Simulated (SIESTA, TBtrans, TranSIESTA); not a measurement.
# Green-function transport: 2 Rh atoms in a Rh chain, part 2 of 2

Wanted: T(E) and the current-voltage curve of 2 Rh atoms in a Rh chain. The current runs along the third cell vector; the first and last atoms are layers of the leads.

SIESTA 5.4.2, TranSIESTA 5.4.2 and TBtrans 5.4.2; PBE, numerical atomic orbitals (SZP), PseudoDojo norm-conserving files converted to PSML; Green functions with half-infinite leads (the session's first sound run).

So far. Step 2 (One principal layer of the lead): SIESTA lists orbital radii in bohr. The longest on the lead's atoms, 7.30 bohr, is 3.86 Å, so two such orbitals overlap up to 7.72 Å; the nearest atoms of layers two apart are 11.50 Å apart. The projectors of the pseudopotentials let the Hamiltonian reach a little farther than the overlap. Step 3 (Self-consistent junction, 0 V): The open region is not held to a fixed charge; it ends 0.0021 electron over neutrality, which is small.

## Step 4: T(E) at 0 V

This step: PBE, numerical atomic orbitals (SZP), PseudoDojo norm-conserving files converted to PSML; open system by non-equilibrium Green functions (TBtrans 5.4.2).

T(E) comes from the Green function of the saved Hamiltonian with both leads attached, energy by energy.

TBT.fdf

```
TS.Voltage 0 eV
%block TBT.k
  1 0 0 0.0
  0 1 0 0.0
  0 0 1 0.0
%endblock TBT.k
%block TBT.Contour.line
  from -2.0125 eV to 2.0125 eV
  delta 0.025 eV
  method mid-rule
%endblock TBT.Contour.line
TBT.T.Bulk true
TBT.DOS.Gf true
TBT.T.Eig 3
TBT.Elecs.Eta 0.0001 eV
TBT.DOS.A true
TBT.Current.Orb true
%include DEV.fdf
```

Run with:

```sh
> OMP_NUM_THREADS=1 mpirun -n 2 tbtrans TBT.fdf > main.tbt0.out
```

Output:

```text
[set-up: chosen lines alone; mixer, timer, moment and ruler lines and repeats of a warning are left out throughout]
                           *  WELCOME TO TBtrans  *
reinit: Reading from file TBT.fdf
reinit: System Label: DEV
tbt: Number of transport k-points = 1
tbt: Electronic temperature (reference)             =  300.0000 K
tbt: No applied bias
tbt:           >> Electrodes <<
tbt: >> Left
tbt:   Chemical shift                               =    0.000000 eV
tbt:   Electronic temperature                       =  300.000000 K
tbt:   Electrode self-energy imaginary Eta          =  0.1000E-03 eV
tbt: >> Right
tbt:   Chemical shift                               =    0.000000 eV
tbt:   Electronic temperature                       =  300.000000 K
tbt:   Electrode self-energy imaginary Eta          =  0.1000E-03 eV
ts:              >> TBtrans contour <<
 Left principal cell is perfect!
 Right principal cell is perfect!
Region (6): [A]-device
  [ 5 -- 10 ]
  [ 1 -- 4 ]
  [ 5 -- 8 ]
  [ 11 -- 14 ]
  [ 7 -- 10 ]
Region (3): [TRI] device region
tbt: [memory] sum of electrode and sparse: 654.977 kB
tbt: Estimated file size of DEV.TBT.nc: 2.926 MB
[...]
Currents (ensure entire Fermi function window):
Left -> Right, V [V] / I [A]:  0.00000     V /  0.00000     A
Left -> Right, V [V] / P [W]:  0.00000     V /  0.00000     W
```

Run time: 2.2 s. Hardware: 2 MPI ranks of Arm Neoverse V1, shared host; peak memory 0.19 GiB.

Numbers from this step:

| Quantity | Value |
| --- | --- |
| transmission at the Fermi level | 5.998 |
| open channels of the lead | 5.990 |
| conductance | 5.601 G₀ |
| thermopower | 15.15 μV/K |

One spin. Table of transmission by energy, zero at the Fermi level:

| energy (eV) | transmission |
| --- | --- |
| -2.000 | 3.00 |
| -1.800 | 3.00 |
| -1.600 | 3.00 |
| -1.400 | 3.00 |
| -1.200 | 3.31 |
| -1.000 | 4.00 |
| -0.800 | 6.00 |
| -0.600 | 6.00 |
| -0.400 | 6.00 |
| -0.200 | 6.00 |
| 0.000 | 6.00 |
| 0.200 | 4.00 |
| 0.400 | 4.00 |
| 0.600 | 4.00 |
| 0.800 | 4.00 |
| 1.000 | 3.00 |
| 1.200 | 1.000 |
| 1.400 | 1.000 |
| 1.600 | 1.000 |
| 1.800 | 1.000 |
| 2.000 | 1.000 |

Mulliken DOS an atom, one spin over height of the atomic layer and energy from the Fermi level.

Ten even steps from '0' (0.1 states/eV) to '9' (3.5 states/eV), each cell a mean:
```
000000
000000
000000
000000
000000
211112
222222
211112
111111
111111
666666
777777
555555
555555
555555
777777
444444
899998
000000
000000
000000
000000
```
Columns: height of the atomic layer (Å) from 10.3 to 21.9; rows upwards: energy from the Fermi level (eV) from -2 to 2.

One spin. Table of open channels of the lead by energy, zero at the Fermi level:

| energy (eV) | open channels of the lead |
| --- | --- |
| -2.000 | 3.00 |
| -1.900 | 3.00 |
| -1.800 | 3.00 |
| -1.700 | 3.00 |
| -1.600 | 3.00 |
| -1.500 | 3.00 |
| -1.400 | 3.00 |
| -1.300 | 3.00 |
| -1.200 | 3.26 |
| -1.100 | 4.00 |
| -1.000 | 4.00 |
| -0.900 | 5.99 |
| -0.800 | 5.99 |
| -0.700 | 5.99 |
| -0.600 | 6.00 |
| -0.500 | 6.00 |
| -0.400 | 6.00 |
| -0.300 | 6.00 |
| -0.200 | 5.99 |
| -0.100 | 5.99 |
| 0.000 | 5.99 |
| 0.100 | 4.00 |
| 0.200 | 4.00 |
| 0.300 | 4.00 |
| 0.400 | 4.00 |
| 0.500 | 4.00 |
| 0.600 | 4.00 |
| 0.700 | 4.00 |
| 0.800 | 4.00 |
| 0.900 | 4.00 |
| 1.000 | 3.00 |
| 1.100 | 3.00 |
| 1.200 | 1.000 |
| 1.300 | 1.000 |
| 1.400 | 1.000 |
| 1.500 | 1.000 |
| 1.600 | 1.000 |
| 1.700 | 1.000 |
| 1.800 | 1.000 |
| 1.900 | 1.000 |
| 2.000 | 1.000 |

The density of states, device has structure finer than the step of the table below, so its rows give means over 0.1 eV, whole bins alone (the curve runs from -2 to 2 eV). Peaks (eV: height): -1.20: 73.0, -0.97: 36.3, 0.03: 48.6.

One spin; device region. Table of density of states, device by energy, zero at the Fermi level; means over each step:

| energy (eV) | density of states, device (states/eV) |
| --- | --- |
| -1.9 | 2.27 |
| -1.8 | 2.25 |
| -1.7 | 2.23 |
| -1.6 | 2.21 |
| -1.5 | 2.20 |
| -1.4 | 2.20 |
| -1.3 | 2.20 |
| -1.2 | 22.4 |
| -1.1 | 6.08 |
| -1.0 | 15.3 |
| -0.9 | 18.5 |
| -0.8 | 13.9 |
| -0.7 | 12.3 |
| -0.6 | 11.5 |
| -0.5 | 11.2 |
| -0.4 | 11.2 |
| -0.3 | 11.5 |
| -0.2 | 12.4 |
| -0.1 | 14.7 |
| 0.0 | 25.8 |
| 0.1 | 3.62 |
| 0.2 | 3.67 |
| 0.3 | 3.75 |
| 0.4 | 3.87 |
| 0.5 | 4.03 |
| 0.6 | 4.27 |
| 0.7 | 4.66 |
| 0.8 | 5.41 |
| 0.9 | 7.34 |
| 1.0 | 3.88 |
| 1.1 | 5.80 |
| 1.2 | 0.568 |
| 1.3 | 0.542 |
| 1.4 | 0.528 |
| 1.5 | 0.515 |
| 1.6 | 0.503 |
| 1.7 | 0.493 |
| 1.8 | 0.484 |
| 1.9 | 0.476 |

Eigenchannel transmission against energy, zero at the Fermi level:

| energy (eV) | channel 1 | channel 2 = channel 3 |
| --- | --- | --- |
| -2.000 | 1.000 | 1.000 |
| -1.900 | 1.000 | 1.000 |
| -1.800 | 1.000 | 1.000 |
| -1.700 | 1.000 | 1.000 |
| -1.600 | 1.000 | 1.000 |
| -1.500 | 1.000 | 1.000 |
| -1.400 | 1.000 | 1.000 |
| -1.300 | 1.000 | 1.000 |
| -1.200 | 1.000 | 1.000 |
| -1.100 | 1.000 | 1.000 |
| -1.000 | 1.000 | 1.000 |
| -0.900 | 1.000 | 1.000 |
| -0.800 | 1.000 | 1.000 |
| -0.700 | 1.000 | 1.000 |
| -0.600 | 1.000 | 1.000 |
| -0.500 | 1.000 | 1.000 |
| -0.400 | 1.000 | 1.000 |
| -0.300 | 1.000 | 1.000 |
| -0.200 | 1.000 | 1.000 |
| -0.100 | 1.000 | 1.000 |
| 0.000 | 1.000 | 1.000 |
| 0.100 | 1.000 | 1.000 |
| 0.200 | 1.000 | 1.000 |
| 0.300 | 1.000 | 1.000 |
| 0.400 | 1.000 | 1.000 |
| 0.500 | 1.000 | 1.000 |
| 0.600 | 1.000 | 1.000 |
| 0.700 | 1.000 | 1.000 |
| 0.800 | 1.000 | 1.000 |
| 0.900 | 1.000 | 1.000 |
| 1.000 | 1.000 | 1.000 |
| 1.100 | 1.000 | 1.000 |
| 1.200 | 1.000 | 1.5e-7 |
| 1.300 | 1.000 | 8.5e-9 |
| 1.400 | 1.000 | 1.8e-9 |
| 1.500 | 1.000 | 6.2e-10 |
| 1.600 | 1.000 | 2.9e-10 |
| 1.700 | 1.000 | 1.6e-10 |
| 1.800 | 1.000 | 1.1e-10 |
| 1.900 | 1.000 | 7.8e-11 |
| 2.000 | 1.000 | 6.6e-11 |

The conductance is 5.60 G0. By hand: With G0 = 2e²/h = 77.48 µS, G = 5.60 × 77.48 µS = 434 µS, a resistance of 2.30 kΩ.

## Step 5: The open system under bias

This step: PBE, numerical atomic orbitals (SZP), PseudoDojo norm-conserving files converted to PSML; open system by non-equilibrium Green functions (TranSIESTA 5.4.2).

The lower lead's level is set to -0.15 eV and the upper one's to +0.15 eV. The run starts from the density of the voltage before, since a large jump in bias often fails to converge.

DEV.fdf

```
SystemLabel DEV
NumberOfAtoms 14
NumberOfSpecies 1
%block ChemicalSpeciesLabel
  1 45 Rh
%endblock ChemicalSpeciesLabel
LatticeConstant 1.0 Ang
%block LatticeVectors
  9.000000 0.000000 0.000000
  0.000000 9.000000 0.000000
  0.000000 0.000000 32.200000
%endblock LatticeVectors
AtomicCoordinatesFormat Ang
%block AtomicCoordinatesAndAtomicSpecies
  4.500000 4.500000 1.150000 1
  4.500000 4.500000 3.450000 1
  4.500000 4.500000 5.750000 1
  4.500000 4.500000 8.050000 1
  4.500000 4.500000 10.350000 1
  4.500000 4.500000 12.650000 1
  4.500000 4.500000 14.950000 1
  4.500000 4.500000 17.250000 1
  4.500000 4.500000 19.550000 1
  4.500000 4.500000 21.850000 1
  4.500000 4.500000 24.150000 1
  4.500000 4.500000 26.450000 1
  4.500000 4.500000 28.750000 1
  4.500000 4.500000 31.050000 1
%endblock AtomicCoordinatesAndAtomicSpecies
XC.Functional GGA
XC.Authors PBE
PAO.BasisSize SZP
PAO.EnergyShift 0.01 Ry
PAO.SplitNorm 0.15
Mesh.Cutoff 300 Ry
ElectronicTemperature 300 K
Spin non-polarized
MaxSCFIterations 120
SCF.MustConverge true
SCF.DM.Tolerance 0.002
SCF.H.Tolerance 0.03 eV
TS.SCF.DM.Tolerance 0.0001
TS.SCF.H.Tolerance 3.675e-04 Ry
SCF.Mixer.Method Pulay
SCF.Mixer.Weight 0.1
SCF.Mixer.History 4
WriteMullikenPop 1
%block kgrid.MonkhorstPack
  1 0 0 0.0
  0 1 0 0.0
  0 0 5 0.0
%endblock kgrid.MonkhorstPack
%block TS.Elecs
  Left
  Right
%endblock TS.Elecs
%block TS.Elec.Left
  HS ELEC.TSHS
  DM-init bulk
  chemical-potential Left
  semi-inf-direction -A3
  electrode-position 1
  bulk true
  Eta 0.0001 eV
  Out-of-core true
  tbt.Out-of-core false
%endblock TS.Elec.Left
%block TS.Elec.Right
  HS ELEC.TSHS
  DM-init bulk
  chemical-potential Right
  semi-inf-direction +A3
  electrode-position end -1
  bulk true
  Eta 0.0001 eV
  Out-of-core true
  tbt.Out-of-core false
%endblock TS.Elec.Right
%block TS.ChemPots
  Left
  Right
%endblock TS.ChemPots
%block TS.ChemPot.Left
  mu V/2
  contour.eq
    begin
      C-Left
      T-Left
    end
%endblock TS.ChemPot.Left
%block TS.Contour.C-Left
  part circle
  from -100.0 eV + V/2 to -10 kT + V/2
  points 40
  method g-legendre
%endblock TS.Contour.C-Left
%block TS.Contour.T-Left
  part tail
  from prev to inf
  points 10
  method g-fermi
%endblock TS.Contour.T-Left
%block TS.ChemPot.Right
  mu -V/2
  contour.eq
    begin
      C-Right
      T-Right
    end
%endblock TS.ChemPot.Right
%block TS.Contour.C-Right
  part circle
  from -100.0 eV - V/2 to -10 kT - V/2
  points 40
  method g-legendre
%endblock TS.Contour.C-Right
%block TS.Contour.T-Right
  part tail
  from prev to inf
  points 10
  method g-fermi
%endblock TS.Contour.T-Right
TS.Elecs.Neglect.Principal true
TS.Contours.Eq.Pole 2.5 eV
%block TS.Contours.nEq
  neq
%endblock TS.Contours.nEq
%block TS.Contour.nEq.neq
  part line
  from -|V|/2 - 5 kT to |V|/2 + 5 kT
  delta 0.02 eV
  method mid-rule
%endblock TS.Contour.nEq.neq
SaveElectrostaticPotential true
DM.UseSaveDM true
SolutionMethod transiesta
TS.Voltage -0.3 eV
TS.SCF.dQ.Converge false
TS.Contours.nEq.Eta 0.005 eV
```

Run with:

```sh
> OMP_NUM_THREADS=1 mpirun -n 2 siesta DEV.fdf > main.scf-0.3.out
```

Output:

```text
[set-up: chosen lines alone; mixer, timer, moment and ruler lines and repeats of a warning are left out throughout]
                           *  WELCOME TO SIESTA  *
reinit: Reading from file DEV.fdf
reinit: System Label: DEV
Semicore shell(s) with  8 electrons included in the valence for Rh
# WARNING: This information might be incomplete!
siesta: System type = chain
initatomlists: Number of atoms, orbitals, and projectors:     14   182   252
redata: Spin configuration                          = none
redata: Mesh Cutoff                                 =   300.0000 Ry
redata: Max. number of SCF Iter                     =      120
Total number of electrons:   238.000000
siesta: k-grid: Number of k-points = 3
ts: Voltage                                         =   -0.3000 Volts
ts: Electronic temperature                          =  300.000000 K
ts: Solution method                                 =    BTD
ts:           >> Electrodes <<
ts: >> Left
ts:   Semi-infinite direction for electrode         = negative wrt. E3
ts:   Chemical shift                                =   -0.150000 eV
ts:   Electronic temperature                        =  300.000000 K
ts:   Bulk H, S in electrode region                 =    T
ts: >> Right
ts:   Semi-infinite direction for electrode         = positive wrt. E3
ts:   Chemical shift                                =    0.150000 eV
ts:   Electronic temperature                        =  300.000000 K
ts:   Bulk H, S in electrode region                 =    T
ts:            >> Residual contour <<
ts:    Number of poles                              =   16
ts:    Number of poles                              =   16
ts:          >> Equilibrium contour <<
ts:         >> non-Equilibrium contour <<
 Left principal cell is perfect!
 Right principal cell is perfect!
Attempting to read DM, EDM from TSDE file... Succeeded...
                     *  WELCOME TO TRANSIESTA  *
InitMesh: MESH = 96 x 96 x 360 = 3317760
InitMesh: Mesh cutoff (required, used) =   300.000   314.456 Ry
[...]
transiesta: Charge distribution, target =    238.00000
Total charge                  [Q]  :    238.00197
Device                        [D]  :    101.24691
Left                          [E1] :    67.24546
Left                 / device [C1] :     0.75480
Right                         [E2] :    67.24546
Right                / device [C2] :     0.75480
Other                         [O]  :      0.75454
Excess charge                [dQ]  :  1.96851E-03
ts-q:         D        E1        C1        E2        C2         dQ
ts-q:   103.196    67.245     0.718    67.245     0.758  0.192E+01
[...]
iscf     Eharris(eV)        E_KS(eV)     FreeEng(eV)     dDmax    Ef(eV) dHmax(eV)
ts-scf:    1   -54676.124435   -54694.587362   -54694.587362  0.181516 -4.273077 16.657127
ts-q:    70.034    67.245    -1.072    67.245     0.428 -0.334E+02
ts-scf:    2   -44892.192875   -52398.148118   -52398.148118  1.976921 -4.273077261.312844
[... further lines left out ...]
ts-scf:  118   -52969.988586   -54241.731245   -54241.731245  1.904925 -4.273077120.362333
ts-q:   102.260    67.245     0.706    67.245     0.683  0.894E+00
ts-scf:  119   -54106.176551   -54524.346066   -54524.346066  1.899879 -4.273077 76.596582
ts-q:   101.614    67.245     0.228    67.245     0.754 -0.159E+00
ts-scf:  120   -53848.297982   -54453.135527   -54453.135527  1.788961 -4.273077 82.759436
SCF_NOT_CONV: SCF did not converge in maximum number of steps (required).
[...]
Stopping Program from Node:    1
```

Wall time 3.3 min (2 MPI ranks); peak memory 0.78 GiB.

The run stopped without converging, so none of its numbers is a property of the system.

Under bias the cycle did not settle; smaller steps in voltage or gentler mixing are the usual cure. The sweep ends here.

## Step 6: Summary of results

```yaml
conductance_first_run: 5.60 G₀
```

**Reading.** The zero-bias conductance is 5.60 G0; for this first case no current-voltage curve was obtained, because fewer than two biased runs ended. The junction passes 100 % of what the lead's channels allow (their thermal mean is 5.60), close to ballistic. A band edge or a sharp feature lies within a few thermal energies of the Fermi level, so the conductance differs from T(E_F), and it and the thermopower move with small shifts of the levels. The geometry stands as built, unrelaxed. No spin polarisation was allowed, although thin structures of Rh can carry moments. The leads are evenly spaced chains of single atoms, an idealisation: real ones can dimerise or buckle, and some carry moments.

[Logs are printed without paths, hosts, clocks, repeated set-up lines and the standing remarks that a program may print on its own settings, such as how far it seeks lower states.]

[Hosts, paths, dates, database ids (printed as entryN), source tags and the programs' standing remarks are cut or masked in the printed files.]

[The hand estimate by Mott's formula is printed only where it lies within 25 % of the full integral.]
